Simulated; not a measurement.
**Simulated STM of Pb(111)-c(4x2)-N, hcp site**

Wanted: filled- and empty-state images of Pb(111)-c(4x2)-N, hcp site.

Main program and level: unnamed code; plane-wave DFT, PBE-D3(BJ), built-in PAW, in the first sound run; inputs show where later runs differ.

**1. Starting point**

The cell holds 17 atoms: 16 Pb and 1 N. Cell: a = 7.000 Å, b = 6.062 Å, c = 26.476 Å, α = 90.0°, β = 90.0°, γ = 90.0°. Vacuum lies along c.

**2. Relaxation**

The structure is relaxed first, because levels and dipoles at a surface follow the positions of the outer atoms.

input.yaml reads:

```yaml
crystal:
  lattice:
    - [7.0003571337, 0.0, 0.0]
    - [0.0, 6.0624871134, 0.0]
    - [0.0, 0.0, 26.4755971721]
  atoms:
    - { symbol: Pb, position: [0.0, 0.0, 0.3210503599] }
    - { symbol: Pb, position: [0.25, 0.5, 0.3210503599] }
    - { symbol: Pb, position: [0.5, 0.0, 0.3210503599] }
    - { symbol: Pb, position: [0.75, 0.5, 0.3210503599] }
    - { symbol: Pb, position: [0.0, 0.66666667, 0.4289944343] }
    - { symbol: Pb, position: [0.25, 0.16666667, 0.4289944343] }
    - { symbol: Pb, position: [0.5, 0.66666667, 0.4289944343] }
    - { symbol: Pb, position: [0.75, 0.16666667, 0.4289944343] }
    - { symbol: Pb, position: [0.0, 0.33333333, 0.5369385088] }
    - { symbol: Pb, position: [0.25, 0.83333333, 0.5369385088] }
    - { symbol: Pb, position: [0.5, 0.33333333, 0.5369385088] }
    - { symbol: Pb, position: [0.75, 0.83333333, 0.5369385088] }
    - { symbol: Pb, position: [0.0, 0.0, 0.6448825833] }
    - { symbol: Pb, position: [0.25, 0.5, 0.6448825833] }
    - { symbol: Pb, position: [0.5, 0.0, 0.6448825833] }
    - { symbol: Pb, position: [0.75, 0.5, 0.6448825833] }
    - { symbol: "N", position: [0.5, 0.3333333333, 0.6789496401] }
kpoints:
  mp_grid: { grid: [4, 5, 1] }
hamiltonian:
  xc: pbe
  dispersion: d3bj
scf:
  occupations: { method: fermi_dirac, width: 0.1 }
  convergence: { dr2_threshold: 1.0e-08 }
efield:
  axis: 3
  dipole_correction: true
  ramp_position: 0.97
  ramp_width: 0.06
relax:
  f_tol: 0.015
  max_steps: 90
  constraints: [{ sites: [0, 1, 2, 3, 4, 5, 6, 7] }]
output:
  write_potential: true
  write_density: true
  volumetric_format: npy
```

The run is started by

```bash
$ dft run input.yaml --threads 4 --pin off --max-ram 6144MiB --backend cpu --events-out ev --progress --plain --runs-dir out
```

Numbers of over 12 decimals in the logs are rounded to 6 here.

Log:

```text
Engine: dft, aarch64-unknown-linux-gnu
Pseudopotentials: kind: paw
Pseudopotential: Pb, paw, valence charge 14, recommended cutoff 420 eV (normal), Pb.paw
Pseudopotential: N, paw, valence charge 5, recommended cutoff 420 eV (normal), N.paw
Functional definition: PBE
  parameter kappa = 0.804
  parameter beta = 0.066725
  exchange = pbe_x(kappa = kappa, mu = beta*pi^2/3)
  correlation = pbe_c(beta = beta)
Crystal: 17 atoms, lattice volume = 1123.613 Å³
Basis set: ecut = 420 eV, 21947 PW (Γ), exchange–correlation on 96×90×360 points (8 copies of the dense FFT grid, shifted against one another)
Bands: 138, of which v1, the nominal top of the filled ones, is band 115 counted from 1 (114 counted from 0)
Symmetry: 2 space group operations
Space group: Pm (ITA 6), of the structure as read, at distance tolerance 1.0e-4 Å
k-points: 9 of 20 (time reversal used)
Non-local potential: Pb, projectors of the file, l = 0: 2, l = 1: 2, l = 2: 2, l = 3: 2
Non-local potential: N, projectors of the file, l = 0: 2, l = 1: 2, l = 2: 1
PAW form: soft (Blöchl's): semilocal exchange-correlation on the pseudo side does not see the compensation charge
PAW one-centre angular grid: Pb, 590 points (default); XC on 64 Gauss nodes
PAW one-centre angular grid: N, 110 points (default); XC on 64 Gauss nodes
Initial density: superposition of atomic densities (neutral atoms: chi_scale 0, normalization atom), corrected by the library's trained network
Initial wavefunctions: pseudopotential atomic-orbital guess
Functional: x = pbe(κ = 0.804, μ = 0.219515), c = pbe(β = 0.066725)
SCF iter   1: F=—  HF=-190888.356303 eV  |F-HF|=—  |Δ(HF+E_count)|=         —  Δρ=1.52e-3  dr2=7.64e-1  ethr=1.77e-3  p=-0.088 e·Å  D=-1.42e-2 V/Å  ΔV_dip=0.38 eV  dr2_dipole=4.20e-1  V_vac-E_F(+/−)=4.15/3.77 eV  ⟨swp⟩=8.2  Hψ=5714  notcnv=0  defer=5
efield: sawtooth ramp at fractional position 0.9700 (set: `efield.ramp_position`, or a place that a band, a saddle search or an elastic batch's reference lends), width 0.0600; the density the first Hamiltonian is built on has a dipole p = -0.088 e·Å; the dipole correction subtracts the counter field D = -1.42e-2 V/Å, which shifts the + side's vacuum level by +0.38 eV against the − side's; the planar-averaged density in the ramp window peaks in size at 2.3e-5 e/Å³
preconditioner: auto → LDOS  [metal: Δε(μ)=0.015 eV  Ē_g=15.563 eV  σ=0.100 eV  W_gap=0.04  n_scr=164 (ndim 8)  ℏωp=16.8 eV  f_vac=0.520  D(μ)=7.30/eV (n_scr^D=24)  β→1.0]
SCF iter   2: F=—  HF=-190888.337197 eV  |F-HF|=—  |Δ(HF+E_count)|=   1.91e-2  Δρ=5.76e-4  dr2=3.51e-2  ethr=3.34e-4  p=-0.125 e·Å  D=-2.01e-2 V/Å  ΔV_dip=0.53 eV  dr2_dipole=2.31e-2  V_vac-E_F(+/−)=4.29/3.76 eV  ⟨swp⟩=2.2  Hψ=1462  notcnv=0  defer=18
SCF iter   3: F=—  HF=-190888.335604 eV  |F-HF|=—  |Δ(HF+E_count)|=   1.59e-3  Δρ=2.74e-4  dr2=2.85e-3  ethr=1.53e-5  p=-0.101 e·Å  D=-1.62e-2 V/Å  ΔV_dip=0.43 eV  dr2_dipole=9.65e-4  V_vac-E_F(+/−)=4.24/3.81 eV  ⟨swp⟩=2.1  Hψ=1862  notcnv=0  defer=18
SCF iter   4: F=—  HF=-190888.335282 eV  |F-HF|=—  |Δ(HF+E_count)|=   3.22e-4  Δρ=6.11e-5  dr2=1.03e-4  ethr=1.25e-6  p=-0.102 e·Å  D=-1.64e-2 V/Å  ΔV_dip=0.43 eV  dr2_dipole=8.97e-6  V_vac-E_F(+/−)=4.24/3.81 eV  ⟨swp⟩=2.0  Hψ=2254  notcnv=0  defer=18
SCF iter   5: F=—  HF=-190888.335282 eV  |F-HF|=—  |Δ(HF+E_count)|=   8.49e-8  Δρ=1.85e-5  dr2=6.11e-6  ethr=4.49e-8  p=-0.101 e·Å  D=-1.62e-2 V/Å  ΔV_dip=0.43 eV  dr2_dipole=3.79e-8  V_vac-E_F(+/−)=4.24/3.81 eV  ⟨swp⟩=2.0  Hψ=2287  notcnv=0  defer=18
SCF iter   6: F=—  HF=-190888.335310 eV  |F-HF|=—  |Δ(HF+E_count)|=   2.72e-5  Δρ=5.69e-6  dr2=5.72e-7  ethr=2.67e-9  p=-0.100 e·Å  D=-1.62e-2 V/Å  ΔV_dip=0.43 eV  dr2_dipole=3.12e-8  V_vac-E_F(+/−)=4.24/3.81 eV  ⟨swp⟩=2.0  Hψ=2299  notcnv=0  defer=18
SCF iter   7: F=—  HF=-190888.335310 eV  |F-HF|=—  |Δ(HF+E_count)|=   2.46e-7  Δρ=1.64e-6  dr2=3.43e-8  ethr=2.50e-10  p=-0.100 e·Å  D=-1.62e-2 V/Å  ΔV_dip=0.43 eV  dr2_dipole=6.10e-10  V_vac-E_F(+/−)=4.24/3.81 eV  ⟨swp⟩=2.0  Hψ=2269  notcnv=0  defer=18
SCF iter   8: F=-190888.335310 eV  HF=-190888.335310 eV  |F-HF|=9.11e-9  |Δ(HF+E_count)|=   6.74e-8  Δρ=5.01e-7  dr2=3.76e-9  ethr=4.37e-12  p=-0.100 e·Å  D=-1.62e-2 V/Å  ΔV_dip=0.43 eV  dr2_dipole=1.40e-10  V_vac-E_F(+/−)=4.24/3.81 eV  ⟨swp⟩=10.6  Hψ=9165  notcnv=0
SCF 1 converged in 8 iterations: F = -190888.335310 eV  dr2 = 3.76e-9
  greatest PAW one-centre occupation: 0.979 electrons in one spin orbital (limit 2), on the Pb atom at site 15 (counted from 0), in its partial waves of l = 2
relax step   1: F+E_penalty+E_count = -190888.33530984 eV  Δ(F+E_penalty+E_count) = +0.000e0 eV  max|allowed force component| = 6.370e-1 eV/Å  Δτ_max = 0.0000 Å  (8 SCF iters, accepted)
Initial density: handed on by an earlier stage of this run
Initial wavefunctions: those handed on with the density
iter 1 solved again at ethr=3.40e-5 eV; its pass at ethr=3.10e-3 eV (dr2=7.79e-2 eV) is discarded
SCF iter   1: F=—  HF=-190888.436371 eV  |F-HF|=—  |Δ(HF+E_count)|=         —  Δρ=2.31e-3  dr2=7.78e-2  ethr=3.40e-5  p=-0.100 e·Å  D=-1.62e-2 V/Å  ΔV_dip=0.43 eV  dr2_dipole=5.93e-5  V_vac-E_F(+/−)=4.24/3.81 eV  ⟨swp⟩=1.2  Hψ=5620  notcnv=0  defer=16
efield: sawtooth ramp at fractional position 0.9700 (set: `efield.ramp_position`, or a place that a band, a saddle search or an elastic batch's reference lends), width 0.0600; the density the first Hamiltonian is built on has a dipole p = -0.100 e·Å; the dipole correction subtracts the counter field D = -1.62e-2 V/Å, which shifts the + side's vacuum level by +0.43 eV against the − side's; the planar-averaged density in the ramp window peaks in size at 3.2e-7 e/Å³
preconditioner: auto → LDOS  [metal: Δε(μ)=0.041 eV  Ē_g=15.542 eV  σ=0.100 eV  W_gap=0.10  n_scr=164 (ndim 8)  ℏωp=16.8 eV  f_vac=0.519  D(μ)=7.24/eV (n_scr^D=24)  β→1.0]
SCF iter   2: F=—  HF=-190888.425653 eV  |F-HF|=—  |Δ(HF+E_count)|=   1.07e-2  Δρ=1.25e-3  dr2=2.35e-2  ethr=3.40e-5  p=-0.104 e·Å  D=-1.67e-2 V/Å  ΔV_dip=0.44 eV  dr2_dipole=4.87e-4  V_vac-E_F(+/−)=4.25/3.80 eV  ⟨swp⟩=2.0  Hψ=2314  notcnv=0  defer=16
SCF iter   3: F=—  HF=-190888.420122 eV  |F-HF|=—  |Δ(HF+E_count)|=   5.53e-3  Δρ=3.43e-4  dr2=2.74e-3  ethr=1.02e-5  p=-0.095 e·Å  D=-1.52e-2 V/Å  ΔV_dip=0.40 eV  dr2_dipole=7.89e-5  V_vac-E_F(+/−)=4.21/3.80 eV  ⟨swp⟩=2.0  Hψ=2272  notcnv=0  defer=16
SCF iter   4: F=—  HF=-190888.419582 eV  |F-HF|=—  |Δ(HF+E_count)|=   5.41e-4  Δρ=7.93e-5  dr2=9.50e-5  ethr=1.20e-6  p=-0.097 e·Å  D=-1.55e-2 V/Å  ΔV_dip=0.41 eV  dr2_dipole=7.54e-7  V_vac-E_F(+/−)=4.22/3.80 eV  ⟨swp⟩=2.0  Hψ=2252  notcnv=0  defer=16
[...]
relax step   4: F+E_penalty+E_count = -190888.47171263 eV  Δ(F+E_penalty+E_count) = -9.650e-3 eV  max|allowed force component| = 1.242e-1 eV/Å  Δτ_max = 0.2000 Å  (8 SCF iters, accepted)
[...]
relax step   5: F+E_penalty+E_count = -190888.47995381 eV  Δ(F+E_penalty+E_count) = -8.241e-3 eV  max|allowed force component| = 3.351e-2 eV/Å  Δτ_max = 0.0558 Å  (7 SCF iters, accepted)
[...]
relax step   6: F+E_penalty+E_count = -190888.47995391 eV  Δ(F+E_penalty+E_count) = -1.080e-7 eV  max|allowed force component| = 3.406e-2 eV/Å  Δτ_max = 0.0908 Å  (8 SCF iters, rejected (line search))
SCF iter   1: F=—  HF=-190888.482249 eV  |F-HF|=—  |Δ(HF+E_count)|=         —  Δρ=4.17e-4  dr2=1.85e-3  ethr=1.31e-5  p=-0.071 e·Å  D=-1.14e-2 V/Å  ΔV_dip=0.30 eV  dr2_dipole=1.80e-5  V_vac-E_F(+/−)=4.11/3.81 eV  ⟨swp⟩=4.3  Hψ=3327  notcnv=0  defer=24
efield: sawtooth ramp at fractional position 0.9700 (set: `efield.ramp_position`, or a place that a band, a saddle search or an elastic batch's reference lends), width 0.0600; the density the first Hamiltonian is built on has a dipole p = -0.071 e·Å; the dipole correction subtracts the counter field D = -1.14e-2 V/Å, which shifts the + side's vacuum level by +0.30 eV against the − side's; the planar-averaged density in the ramp window peaks in size at 4.8e-7 e/Å³
preconditioner: auto → LDOS  [metal: Δε(μ)=0.015 eV  Ē_g=15.537 eV  σ=0.100 eV  W_gap=0.04  n_scr=164 (ndim 8)  ℏωp=16.8 eV  f_vac=0.517  D(μ)=7.12/eV (n_scr^D=24)  β→1.0]
SCF iter   2: F=—  HF=-190888.482233 eV  |F-HF|=—  |Δ(HF+E_count)|=   1.56e-5  Δρ=2.34e-4  dr2=1.09e-3  ethr=8.06e-7  p=-0.074 e·Å  D=-1.19e-2 V/Å  ΔV_dip=0.32 eV  dr2_dipole=2.72e-5  V_vac-E_F(+/−)=4.13/3.81 eV  ⟨swp⟩=2.0  Hψ=2465  notcnv=0  defer=24
SCF iter   3: F=—  HF=-190888.481982 eV  |F-HF|=—  |Δ(HF+E_count)|=   2.51e-4  Δρ=5.57e-5  dr2=5.56e-5  ethr=4.75e-7  p=-0.074 e·Å  D=-1.19e-2 V/Å  ΔV_dip=0.32 eV  dr2_dipole=2.99e-6  V_vac-E_F(+/−)=4.13/3.81 eV  ⟨swp⟩=2.0  Hψ=2252  notcnv=0  defer=24
SCF iter   4: F=—  HF=-190888.481931 eV  |F-HF|=—  |Δ(HF+E_count)|=   5.14e-5  Δρ=1.34e-5  dr2=3.13e-6  ethr=2.43e-8  p=-0.074 e·Å  D=-1.19e-2 V/Å  ΔV_dip=0.32 eV  dr2_dipole=7.17e-9  V_vac-E_F(+/−)=4.13/3.81 eV  ⟨swp⟩=2.0  Hψ=2288  notcnv=0  defer=24
SCF iter   5: F=—  HF=-190888.481991 eV  |F-HF|=—  |Δ(HF+E_count)|=   6.00e-5  Δρ=3.77e-6  dr2=3.18e-7  ethr=1.37e-9  p=-0.074 e·Å  D=-1.19e-2 V/Å  ΔV_dip=0.32 eV  dr2_dipole=5.20e-8  V_vac-E_F(+/−)=4.13/3.81 eV  ⟨swp⟩=2.0  Hψ=2263  notcnv=0  defer=24
SCF iter   6: F=—  HF=-190888.481991 eV  |F-HF|=—  |Δ(HF+E_count)|=   8.92e-8  Δρ=1.52e-6  dr2=4.13e-8  ethr=1.39e-10  p=-0.074 e·Å  D=-1.19e-2 V/Å  ΔV_dip=0.32 eV  dr2_dipole=2.32e-9  V_vac-E_F(+/−)=4.13/3.81 eV  ⟨swp⟩=2.0  Hψ=2265  notcnv=0  defer=24
SCF iter   7: F=-190888.481991 eV  HF=-190888.481991 eV  |F-HF|=6.40e-9  |Δ(HF+E_count)|=   4.40e-8  Δρ=4.95e-7  dr2=3.82e-9  ethr=4.37e-12  p=-0.074 e·Å  D=-1.19e-2 V/Å  ΔV_dip=0.32 eV  dr2_dipole=7.76e-14  V_vac-E_F(+/−)=4.13/3.81 eV  ⟨swp⟩=9.9  Hψ=8313  notcnv=0
SCF 7 converged in 7 iterations: F = -190888.481991 eV  dr2 = 3.82e-9
relax step   7: F+E_penalty+E_count = -190888.48199076 eV  Δ(F+E_penalty+E_count) = -2.037e-3 eV  max|allowed force component| = 1.499e-2 eV/Å  Δτ_max = 0.0364 Å  (7 SCF iters, accepted)
NSCF: frozen V_eff on 9 k-points
the band table was solved once a step of the walk had ended and its energy, with any forces and stress, was formed, with the checks that follow a solve (5699 applications of the Hamiltonian). They found nothing against the state; the energy, forces and stress were not computed again (output.eigenvalues in the input reference)
SCF converged after 7 iterations
Free energy (F): -190888.481991 eV
Harris-Foulkes:  -190888.481991 eV  (|F-HF|=6.40e-9)
Internal energy: -190888.242903 eV  (E = F + TS)
E sigma→0 (E₀):  -190888.362447 eV
Entropy (-TS):   -0.239088 eV (-14.064 meV/atom)
Fermi energy:    2.548499 eV
Dipole field:    D = -0.011921 V/Å  (p = -0.074021 e·Å, saw-weighted, corrected)
Work function:   Φ+ = 4.1258 eV   Φ− = 3.8102 eV
Levels:          The Fermi level and band energies are counted from a zero that moves with the ramp; work functions are not
--- Per-component energies (eV) ---
  E_band       = -2479.116546
  E_kinetic    = 4745.301857
  E_local      = -174976.170433  (includes V_loc(G=0)·N_el)
  E_nonlocal   = 5640.551393
  E_hartree    = 84839.193730
  E_xc         = -3586.984617
  E_vxc        = -2188.674979  (∫ρ·V_xc dr)
  E_paw        = -166617.812080  (= ΣΔE_a)
  E_vpaw       = -5377.689283  (= ΣTr[D̂ρ^β])
  E_aug_tail   = 0.000868  (compensation charges beyond the density's cutoff)
  E_efield     = 0.000441  (sawtooth field / dipole correction)
  E_vefield    = -0.826716  (∫n·V_field dr)
  E_ewald      = 59072.863465
  E_disp       = -5.187527  (pairwise vdW)
  E_smearing   = -0.239088  (= −TS)
  E_closure    = -0.000000  (closes the sum)
  Σ components = -190888.481991   (vs F -190888.481991, Δ=0.00e0)
--- Forces (eV/Å), atoms counted from 1 ---
  atom   1  Pb     0.00000000    -0.06085356     0.12805199
  atom   2  Pb     0.02232532     0.02741270     0.15134978
  atom   3  Pb     0.00000000     0.01802467     0.14900212
  atom   4  Pb    -0.02232532     0.02741270     0.15134978
  atom   5  Pb    -0.00000000     0.08344143    -0.10413141
  atom   6  Pb     0.01576498    -0.05333129    -0.16618774
  atom   7  Pb    -0.00000000     0.01331829    -0.14138706
  atom   8  Pb    -0.01576498    -0.05333129    -0.16618774
  atom   9  Pb    -0.00000000    -0.00123648    -0.00546923
  atom  10  Pb     0.00487522    -0.00248217    -0.00363156
  atom  11  Pb    -0.00000000    -0.00134163     0.00048410
  atom  12  Pb    -0.00487522    -0.00248217    -0.00363156
  atom  13  Pb    -0.00000000     0.00492310     0.00477845
  atom  14  Pb     0.00193279    -0.00132398     0.00531447
  atom  15  Pb     0.00000000     0.01498862     0.00902250
  atom  16  Pb    -0.00193279    -0.00132398     0.00531447
  atom  17  N      0.00000000    -0.01183054    -0.01403315
  max |Σ_I F_I| component: 1.56e-5 eV/Å
--- Band table (eV; the first three rows and the last of 9) ---
  k-point 0: bands = [... 111 lower, 1.4603, 1.5348, 2.0279, 2.1444, 2.9676, 3.1765, 3.2715, 3.3242, ... 19 higher]
  k-point 1: bands = [... 111 lower, 1.5506, 2.0010, 2.3467, 2.5538, 2.8328, 3.3792, 3.5044, 3.5462, ... 19 higher]
  k-point 2: bands = [... 111 lower, 2.0008, 2.6253, 2.8356, 3.1755, 3.4117, 3.4993, 3.6070, 3.9412, ... 19 higher]
  k-point 8: bands = [... 111 lower, 1.9748, 2.0682, 2.3077, 2.4327, 2.4969, 3.0435, 3.1358, 3.3318, ... 19 higher]
--- Relaxed structure (7 steps of the walk, 6 accepted, 0 SCFs on fresh bases) ---
  F+E_penalty+E_count = -190888.48199076 eV   max|allowed force component| = 1.499e-2 eV/Å
  atoms:
    - { symbol: Pb, position: [0.0, 0.0, 0.321050] }
    - { symbol: Pb, position: [0.250000, 0.5, 0.321050] }
    - { symbol: Pb, position: [0.500000, 0.0, 0.321050] }
    - { symbol: Pb, position: [0.750000, 0.5, 0.321050] }
    - { symbol: Pb, position: [0.0, 0.66666667, 0.428994] }
    - { symbol: Pb, position: [0.250000, 0.166667, 0.428994] }
    - { symbol: Pb, position: [0.500000, 0.66666667, 0.428994] }
    - { symbol: Pb, position: [0.750000, 0.166667, 0.428994] }
    - { symbol: Pb, position: [-9.325521879367282e-19, 0.328896, 0.535734] }
    - { symbol: Pb, position: [0.254152, 0.838315, 0.541983] }
    - { symbol: Pb, position: [0.500000, 0.334107, 0.534487] }
    - { symbol: Pb, position: [0.745848, 0.838315, 0.541983] }
    - { symbol: Pb, position: [-4.0689776167953836e-19, -0.000297149, 0.643982] }
    - { symbol: Pb, position: [0.234303, 0.488678, 0.647107] }
    - { symbol: Pb, position: [0.500000, -0.010971, 0.656331] }
    - { symbol: Pb, position: [0.765697, 0.488678, 0.647107] }
    - { symbol: N, position: [0.500000, 0.345279, 0.678651] }
```

Elapsed: 5.2 min, on 4 threads of Arm Neoverse V1, shared host; peak memory 3.2 GiB; 20 min of CPU time.

This run has no spin polarisation although its electron count is odd.

The steps of the relaxation:

```tsv
step	energy less that of the first step (eV)	largest force component (eV/Å)
1	0.0000	0.6370
2	-0.0843	0.6518
3	-0.1268	0.1467
4	-0.1364	0.1242
5	-0.1446	0.0335
6	-0.1446	0.0341
7	-0.1467	0.0150
```

Relaxation step 6 was tried and not accepted.

Forces are held to the 2 operations that the run works with; a distortion that breaks them can't arise in this run.

The atoms that moved most (Å):

```tsv
atom	dx	dy	dz	length
Pb15	0.000	-0.067	0.303	0.310
Pb14	-0.110	-0.069	0.059	0.142
Pb16	0.110	-0.069	0.059	0.142
Pb10	0.029	0.030	0.134	0.140
Pb12	-0.029	0.030	0.134	0.140
N17	0.000	0.072	-0.008	0.073
Pb11	0.000	0.005	-0.065	0.065
Pb9	0.000	-0.027	-0.032	0.042
```

Final coordinates:

```
Pb N
1.0
     7.00036    0.00000    0.00000
     0.00000    6.06249    0.00000
     0.00000    0.00000   26.47560
Pb N
16 1
Cartesian
  0.0000 0.0000 8.5000
  1.7501 3.0312 8.5000
  3.5002 0.0000 8.5000
  5.2503 3.0312 8.5000
  0.0000 4.0417 11.3579
  1.7501 1.0104 11.3579
  3.5002 4.0417 11.3579
  5.2503 1.0104 11.3579
  0.0000 1.9939 14.1839
  1.7792 5.0823 14.3493
  3.5002 2.0255 14.1509
  5.2212 5.0823 14.3493
  0.0000 -0.0018 17.0498
  1.6402 2.9626 17.1325
  3.5002 -0.0665 17.3767
  5.3602 2.9626 17.1325
  3.5002 2.0932 17.9677
```

Numbers from this step:

- energy at zero smearing: -190888.3624 eV
- work function, upper face: 4.126 eV
- work function, lower face: 3.810 eV
- dipole along the normal: -0.07402 e·Å
- step between the vacuum levels: 0.3156 eV

The relaxation took 7 steps and lowered the energy by 0.15 eV; the largest force on the free atoms ends at 0.015 eV/Å.

The work function of the upper face is 4.13 eV.

(Part 1 of 3 ends here.)

[Logs are printed without paths, hosts, clocks, repeated set-up lines and the standing remarks that a program may print on its own settings, such as how far it seeks lower states.]

[Hosts, paths, dates, database ids (printed as entryN), source tags and the programs' standing remarks are cut or masked in the printed files.]
